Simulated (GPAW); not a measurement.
# C/Al(110): work function by functional and basis

How far do functional and basis move the work function of C/Al(110)?

Main program and level: GPAW 26.7.0; GPAW, PAW setups; slab in vacuum, relaxation, in the first sound run; inputs show where later runs differ.

### 1. Starting point

The cell holds 6 atoms: 5 Al and 1 C. Its edges and angles: a = 4.050 Å, b = 2.864 Å, c = 20.228 Å, α = 90.0°, β = 90.0°, γ = 90.0°. Vacuum lies along c.

### 2. Relaxing the atoms

The atoms are relaxed first, since the surface dipole, and with it the work function, follows the positions of the outer layers. The lowest 2 atoms are held at bulk positions and keep their forces.

Input file run.py:

```python
import json
import numpy as np
from ase import Atoms
from ase.constraints import FixAtoms
from ase.optimize import BFGS
from gpaw import GPAW, PW

slab = Atoms(
    ['Al', 'Al', 'Al', 'Al', 'Al', 'C'],
    positions=[
        [0.00000, 0.00000, 7.00000],
        [2.02500, 1.43189, 8.43189],
        [0.00000, 0.00000, 9.86378],
        [2.02500, 1.43189, 11.29567],
        [0.00000, 0.00000, 12.72756],
        [2.02500, 0.00000, 13.22756]],
    cell=[[4.05, 0.0, 0.0], [0.0, 2.86378, 0.0], [0.0, 0.0, 20.22756]],
    pbc=[True, True, False])

slab.calc = GPAW(mode=PW(500), xc='PBE', kpts={'size': (8, 11, 1), 'gamma': True},
                 occupations={'name': 'fermi-dirac', 'width': 0.1}, nbands='200%',
                 convergence={'density': 1e-05}, maxiter=200,
                 poissonsolver={'dipolelayer': 'xy'},
                 symmetry={'tolerance': 1e-3, 'extra_ids': [1, 1, 0, 0, 0, 0]}, txt='slab.txt')
result = {}
slab.set_constraint(FixAtoms([0, 1]))
path = []
opt = BFGS(slab, maxstep=0.2)
opt.attach(lambda: path.append((slab.get_potential_energy(), slab.positions.tolist(), slab.get_forces().tolist())))
result['relaxed'] = bool(opt.run(fmax=0.03, steps=40))
result['path'] = path
energy = slab.get_potential_energy()
fermi = slab.calc.get_fermi_level()
v = slab.calc.get_electrostatic_potential().mean((0, 1)) - fermi
n = slab.calc.get_pseudo_density().mean((0, 1))
L = slab.cell[2, 2]
z = np.arange(len(v)) * L / len(v)
low, high = slab.positions[:, 2].min(), slab.positions[:, 2].max()
below, above = np.interp([low - 4.8, high + 4.8], z, v)
slopes = [np.interp(x, z, np.gradient(v, z)) for x in (low - 4.8, high + 4.8)]
eps = np.array([[slab.calc.get_eigenvalues(k, s) for k in range(len(slab.calc.get_ibz_k_points()))]
                for s in range(slab.calc.get_number_of_spins())]) - fermi
top, bottom = eps[eps < 0].max(), eps[eps > 0].min()
dipole = slab.get_dipole_moment()[2]
print(f'energy {energy:.4f} eV, Fermi level {fermi:.4f} eV, dipole {dipole:.5f} e A')
print(f'potential 4.8 A off the faces, from the Fermi level: lower {below:.4f} eV, upper {above:.4f} eV')
print(f'slope of the potential there: lower {slopes[0]:.5f}, upper {slopes[1]:.5f} eV/A')
print(f'nearest levels on the mesh: {top:.4f} and {bottom:.4f} eV')
print('magnetic moment', round(slab.get_magnetic_moment(), 3))
result.update(energy=energy, fermi=fermi, dipole=dipole, below=below, above=above, slopes=slopes, edges=[top, bottom],
              z=z.tolist(), v=v.tolist(), n=n.tolist(), positions=slab.positions.tolist(),
              forces=slab.get_forces(apply_constraint=False).tolist(), moments=slab.get_magnetic_moments().tolist())
json.dump(result, open('result.json', 'w'))
```

The run is started by

```
$ OMP_NUM_THREADS=1 OPENBLAS_NUM_THREADS=1 python run.py
```

The log of the run:

```text
Step          Energy          fmax
BFGS:    0      -24.104076        2.144993
BFGS:    1      -24.192484        2.028668
BFGS:    2      -24.589032        0.917651
BFGS:    3      -24.643597        0.646590
BFGS:    4      -24.650792        0.428059
BFGS:    5      -24.656218        0.350858
BFGS:    6      -24.679524        0.277678
BFGS:    7      -24.684657        0.181485
BFGS:    8      -24.687353        0.166782
BFGS:    9      -24.688350        0.158740
BFGS:   10      -24.691682        0.161936
BFGS:   11      -24.696385        0.177929
BFGS:   12      -24.701318        0.177454
BFGS:   13      -24.703851        0.158668
BFGS:   14      -24.705131        0.157631
BFGS:   15      -24.706516        0.132291
BFGS:   16      -24.708698        0.138505
BFGS:   17      -24.710628        0.104345
BFGS:   18      -24.711518        0.032560
BFGS:   19      -24.711628        0.003437
energy -24.6620 eV, Fermi level 0.2374 eV, dipole -0.00362 e A
potential 4.8 A off the faces, from the Fermi level: lower 4.0645 eV, upper 4.1202 eV
slope of the potential there: lower -0.00066, upper 0.00027 eV/A
nearest levels on the mesh: -0.0210 and 0.0255 eV
magnetic moment 0.0
```

Wall time 18 min (1 thread of Arm Neoverse V2, shared host); peak memory 0.28 GiB.

Step by step:

```
step  energy less that of the first step (eV)  largest force (eV/Å)
   1                                   0.0000                2.1450
   2                                  -0.0889                2.0287
   3                                  -0.4827                0.9177
   4                                  -0.5335                0.6466
   5                                  -0.5403                0.4281
   6                                  -0.5457                0.3509
   7                                  -0.5693                0.2777
   8                                  -0.5738                0.1815
   9                                  -0.5757                0.1668
  10                                  -0.5764                0.1587
  11                                  -0.5792                0.1619
  12                                  -0.5834                0.1779
  13                                  -0.5881                0.1775
  14                                  -0.5909                0.1587
  15                                  -0.5926                0.1576
  16                                  -0.5944                0.1323
  17                                  -0.5970                0.1385
  18                                  -0.5990                0.1043
  19                                  -0.5997                0.0326
  20                                  -0.5997                0.0034
```

The atoms that moved most (Å):

```
atom     dx     dy      dz  length
  C6  0.000  0.000  -0.540   0.540
 Al3  0.000  0.000  -0.075   0.075
 Al4  0.000  0.000  -0.055   0.055
 Al5  0.000  0.000  -0.017   0.017
```

The relaxed structure:

```xyz
6
Lattice="4.0500 0.0000 0.0000 0.0000 2.8638 0.0000 0.0000 0.0000 20.2276" Properties=species:S:1:pos:R:3
Al    0.0000    0.0000    7.0000
Al    2.0250    1.4319    8.4319
Al    0.0000    0.0000    9.7884
Al    2.0250    1.4319   11.2406
Al    0.0000    0.0000   12.7103
C     2.0250    0.0000   12.6873
```

Numbers from this step:

- dipole along the normal: -0.003623 e·Å
- levels nearest the Fermi level on the mesh: -0.02096, 0.02546 eV from the Fermi level
- upper work function: 4.120 eV
- lower work function: 4.064 eV

The electrostatic potential energy of an electron (without an applied field's), less the Fermi level, planar mean oscillates, so the rows of the table below give means over windows of 1.35 Å about each position, cut where the curve ends. Its maxima inside the range that stand out by 2 % of the span (Å: eV): 7.7: -4.98, 9.2: -5.83, 10.5: -4.89, 11.8: -5.19. Its minima: 7.0: -8.95, 8.5: -9.48, 9.7: -9.41, 11.3: -9.36, 12.7: -17.1.

Electrostatic potential energy of an electron (without an applied field's), less the Fermi level, planar mean against z; means over each step:

z (Å), electrostatic potential energy of an electron (without an applied field's), less the Fermi level, planar mean (eV) and a bar from the least value:
```
     0.68        4.1 ##############################
     2.03        4.1 ##############################
     3.38        4.1 ##############################
     4.73        3.9 #############################
     6.08        0.0 #####################
     7.43       -6.8 #######
     8.78       -7.6 #####
    10.13       -7.1 ######
    11.48       -7.2 ######
    12.83      -10.1 
    14.18        2.9 ###########################
    15.53        4.1 ##############################
    16.88        4.1 ##############################
    18.23        4.1 ##############################
    19.58        4.1 ##############################
```

The pseudo valence density, planar mean oscillates, so the rows of the table below give means over windows of 0.5 Å about each position, cut where the curve ends. Its maxima inside the range that stand out by 2 % of the span (Å: e/Å³): 6.55: 0.123, 7.90: 0.202, 9.05: 0.208, 10.40: 0.203, 12.52: 0.405. Its minima: 6.94: 0.113, 8.48: 0.155, 9.82: 0.155, 11.17: 0.141.

Table of pseudo valence density, planar mean by z; means over each step:

z (Å), pseudo valence density, planar mean (e/Å³) and a bar:
```
      2.5      0.000 
      3.0      0.000 
      3.5      0.000 
      4.0      0.001 
      4.5      0.003 
      5.0      0.009 #
      5.5      0.027 ##
      6.0      0.068 #####
      6.5      0.113 #########
      7.0      0.127 ##########
      7.5      0.184 ##############
      8.0      0.191 ###############
      8.5      0.168 #############
      9.0      0.202 ###############
      9.5      0.182 ##############
     10.0      0.175 #############
     10.5      0.198 ###############
     11.0      0.163 ############
     11.5      0.184 ##############
     12.0      0.310 ########################
     12.5      0.393 ##############################
     13.0      0.340 ##########################
     13.5      0.167 #############
     14.0      0.053 ####
     14.5      0.014 #
     15.0      0.004 
     15.5      0.001 
     16.0      0.000 
     16.5      0.000 
     17.0      0.000
```

The relaxation lowered the energy of the cell by 0.600 eV (energies extrapolated to zero smearing; the optimiser's log prints free energies). The largest force left on a free atom is 0.0034 eV/Å.

### 3. Plane waves, PBE

The work function is the vacuum plateau of the electrostatic potential less the Fermi level; a dipole layer lets the two faces have plateaus of their own.

This step: GPAW, PAW setups; slab in vacuum (GPAW 26.7.0).

run.py: that of step 2 with these lines changed.

```diff
@@ -3,4 +3,2 @@
 from ase import Atoms
-from ase.constraints import FixAtoms
-from ase.optimize import BFGS
 from gpaw import GPAW, PW
@@ -12,6 +10,6 @@
         [2.02500, 1.43189, 8.43189],
-        [0.00000, 0.00000, 9.86378],
-        [2.02500, 1.43189, 11.29567],
-        [0.00000, 0.00000, 12.72756],
-        [2.02500, 0.00000, 13.22756]],
+        [0.00000, 0.00000, 9.78839],
+        [2.02500, 1.43189, 11.24062],
+        [0.00000, -0.00000, 12.71029],
+        [2.02500, -0.00000, 12.68731]],
     cell=[[4.05, 0.0, 0.0], [0.0, 2.86378, 0.0], [0.0, 0.0, 20.22756]],
@@ -23,10 +21,4 @@
                  poissonsolver={'dipolelayer': 'xy'},
-                 symmetry={'tolerance': 1e-3, 'extra_ids': [1, 1, 0, 0, 0, 0]}, txt='slab.txt')
+                 symmetry={'tolerance': 1e-3}, txt='slab.txt')
 result = {}
-slab.set_constraint(FixAtoms([0, 1]))
-path = []
-opt = BFGS(slab, maxstep=0.2)
-opt.attach(lambda: path.append((slab.get_potential_energy(), slab.positions.tolist(), slab.get_forces().tolist())))
-result['relaxed'] = bool(opt.run(fmax=0.03, steps=40))
-result['path'] = path
 energy = slab.get_potential_energy()
```

The log of the run:

```text
energy -24.6620 eV, Fermi level 0.2374 eV, dipole -0.00362 e A
potential 4.8 A off the faces, from the Fermi level: lower 4.0644 eV, upper 4.1202 eV
slope of the potential there: lower -0.00066, upper 0.00027 eV/A
nearest levels on the mesh: -0.0210 and 0.0255 eV
magnetic moment 0.0
```

The job ended after 67 s (1 thread; peak memory 0.27 GiB).

This step gave:

```
dipole along the normal                    : -0.003618 e·Å
levels nearest the Fermi level on the mesh : -0.02096, 0.02545 eV from the Fermi level
```

The electrostatic potential energy of an electron (without an applied field's), less the Fermi level, planar mean oscillates, so the rows of the table below give means over windows of 1.35 Å about each position, cut where the curve ends. Its maxima inside the range that stand out by 2 % of the span (Å: eV): 7.7: -4.98, 9.2: -5.83, 10.5: -4.89, 11.8: -5.19. Its minima: 7.0: -8.95, 8.5: -9.48, 9.7: -9.41, 11.3: -9.36, 12.7: -17.1.

Electrostatic potential energy of an electron (without an applied field's), less the Fermi level, planar mean against z; means over each step:

z (Å), electrostatic potential energy of an electron (without an applied field's), less the Fermi level, planar mean (eV) and a bar from the least value:
```
     0.68        4.1 ##############################
     2.03        4.1 ##############################
     3.38        4.1 ##############################
     4.73        3.9 #############################
     6.08        0.0 #####################
     7.43       -6.8 #######
     8.78       -7.6 #####
    10.13       -7.1 ######
    11.48       -7.2 ######
    12.83      -10.1 
    14.18        2.9 ###########################
    15.53        4.1 ##############################
    16.88        4.1 ##############################
    18.23        4.1 ##############################
    19.58        4.1 ##############################
```

The pseudo valence density, planar mean oscillates, so the rows of the table below give means over windows of 1 Å about each position, cut where the curve ends. Its maxima inside the range that stand out by 2 % of the span (Å: e/Å³): 6.5: 0.123, 7.9: 0.202, 9.1: 0.208, 10.4: 0.203, 12.5: 0.405. Its minima: 6.9: 0.113, 8.5: 0.155, 9.8: 0.155, 11.2: 0.141.

Pseudo valence density, planar mean against z; means over each step:

```
z (Å)  pseudo valence density, planar mean (e/Å³)
    2                                      6.3e-6
    3                                      7.8e-5
    4                                      9.4e-4
    5                                      0.0104
    6                                      0.0689
    7                                       0.136
    8                                       0.185
    9                                       0.192
   10                                       0.180
   11                                       0.171
   12                                       0.305
   13                                       0.322
   14                                      0.0614
   15                                     0.00457
   16                                      3.1e-4
   17                                      2.1e-5
```

Force by atom:

```
atom  x (eV/Å)  y (eV/Å)  z (eV/Å)   size
 Al1     0.000     0.000     0.111  0.111
 Al2     0.000     0.000    -0.108  0.108
 Al3     0.000     0.000    -0.003  0.003
 Al4     0.000     0.000     0.002  0.002
 Al5     0.000     0.000     0.002  0.002
  C6     0.000     0.000    -0.001  0.001
```

The potential is flat to 6.6e-4 eV/Å where it is read, so the vacuum is wide enough.

### 4. Self-consistent run: xc = "RPBE"

The same geometry under RPBE, to see how far the functional moves the levels against the vacuum.

run.py: that of step 3 with these lines changed.

```diff
@@ -17,3 +17,3 @@
 
-slab.calc = GPAW(mode=PW(500), xc='PBE', kpts={'size': (8, 11, 1), 'gamma': True},
+slab.calc = GPAW(mode=PW(500), xc='RPBE', kpts={'size': (8, 11, 1), 'gamma': True},
                  occupations={'name': 'fermi-dirac', 'width': 0.1}, nbands='200%',
```

The log of the run:

```text
energy -23.0815 eV, Fermi level 0.3314 eV, dipole -0.00124 e A
potential 4.8 A off the faces, from the Fermi level: lower 3.9949 eV, upper 4.0136 eV
slope of the potential there: lower -0.00072, upper 0.00031 eV/A
nearest levels on the mesh: -0.0131 and 0.0167 eV
magnetic moment 0.0
```

Wall time 65 s (1 thread); peak memory 0.28 GiB.

Numbers from this step:

```
dipole along the normal                    : -0.001239 e·Å
levels nearest the Fermi level on the mesh : -0.01307, 0.01675 eV from the Fermi level
upper work function                        : 4.014 eV
lower work function                        : 3.995 eV
```

The electrostatic potential energy of an electron (without an applied field's), less the Fermi level, planar mean oscillates, so the rows of the table below give means over windows of 1.35 Å about each position, cut where the curve ends. Its maxima inside the range that stand out by 2 % of the span (Å: eV): 7.7: -5.09, 9.2: -5.94, 10.5: -4.99, 11.8: -5.30. Its minima: 7.0: -9.04, 8.5: -9.58, 9.7: -9.51, 11.3: -9.46, 12.7: -17.2.

Table of electrostatic potential energy of an electron (without an applied field's), less the Fermi level, planar mean by z; means over each step:

```
z (Å)  electrostatic potential energy of an electron (without an applied field's), less the Fermi level, planar mean (eV)
 0.68                                                                                                                4.00
 2.03                                                                                                                3.99
 3.38                                                                                                                3.99
 4.73                                                                                                                3.80
 6.08                                                                                                              -0.122
 7.43                                                                                                               -6.94
 8.78                                                                                                               -7.67
10.13                                                                                                               -7.21
11.48                                                                                                               -7.35
12.83                                                                                                               -10.2
14.18                                                                                                                2.77
15.53                                                                                                                3.98
16.88                                                                                                                4.01
18.23                                                                                                                4.01
19.58                                                                                                                4.01
```

The pseudo valence density, planar mean oscillates, so the rows of the table below give means over windows of 1 Å about each position, cut where the curve ends. Its maxima inside the range that stand out by 2 % of the span (Å: e/Å³): 6.5: 0.122, 7.9: 0.201, 9.1: 0.208, 10.4: 0.202, 12.5: 0.404. Its minima: 6.9: 0.114, 8.5: 0.156, 9.8: 0.156, 11.2: 0.142.

Table of pseudo valence density, planar mean by z; means over each step:

```
z (Å)  pseudo valence density, planar mean (e/Å³)
    2                                      6.9e-6
    3                                      8.4e-5
    4                                      9.6e-4
    5                                      0.0104
    6                                      0.0691
    7                                       0.136
    8                                       0.185
    9                                       0.192
   10                                       0.180
   11                                       0.171
   12                                       0.305
   13                                       0.322
   14                                      0.0614
   15                                     0.00453
   16                                      3.2e-4
   17                                      2.3e-5
```

Force by atom:

```
atom  x (eV/Å)  y (eV/Å)  z (eV/Å)   size
 Al1     0.000     0.000     0.027  0.027
 Al2     0.000     0.000    -0.143  0.143
 Al3     0.000     0.000    -0.001  0.001
 Al4     0.000     0.000    -0.106  0.106
 Al5     0.000     0.000     0.031  0.031
  C6     0.000     0.000     0.194  0.194
```

The upper face's work function is 4.014 eV, against 4.120 eV in the first plane-wave PBE run at this geometry.

### 5. Self-consistent run: xc = "LDA"

The same geometry under LDA, to see how far the functional moves the levels against the vacuum.

run.py: that of step 4 with these lines changed.

```diff
@@ -17,3 +17,3 @@
 
-slab.calc = GPAW(mode=PW(500), xc='RPBE', kpts={'size': (8, 11, 1), 'gamma': True},
+slab.calc = GPAW(mode=PW(500), xc='LDA', kpts={'size': (8, 11, 1), 'gamma': True},
                  occupations={'name': 'fermi-dirac', 'width': 0.1}, nbands='200%',
```

The log of the run:

```text
energy -27.5084 eV, Fermi level 0.0406 eV, dipole -0.00898 e A
potential 4.8 A off the faces, from the Fermi level: lower 4.2179 eV, upper 4.3572 eV
slope of the potential there: lower -0.00062, upper 0.00023 eV/A
nearest levels on the mesh: -0.0229 and 0.0100 eV
magnetic moment 0.0
```

It took 69 s on 1 thread; peak memory 0.27 GiB.

This step gave:

```
dipole along the normal                    : -0.008981 e·Å
levels nearest the Fermi level on the mesh : -0.02287, 0.01005 eV from the Fermi level
upper work function                        : 4.357 eV
lower work function                        : 4.218 eV
```

The upper face's work function is 4.357 eV, against 4.120 eV in the first plane-wave PBE run at this geometry.

(Part 1 of 2 ends here.)

[Logs are printed without paths, hosts, clocks, repeated set-up lines and the standing remarks that a program may print on its own settings, such as how far it seeks lower states.]

[Hosts, paths, dates, database ids (printed as entryN), source tags and the programs' standing remarks are cut or masked in the printed files.]
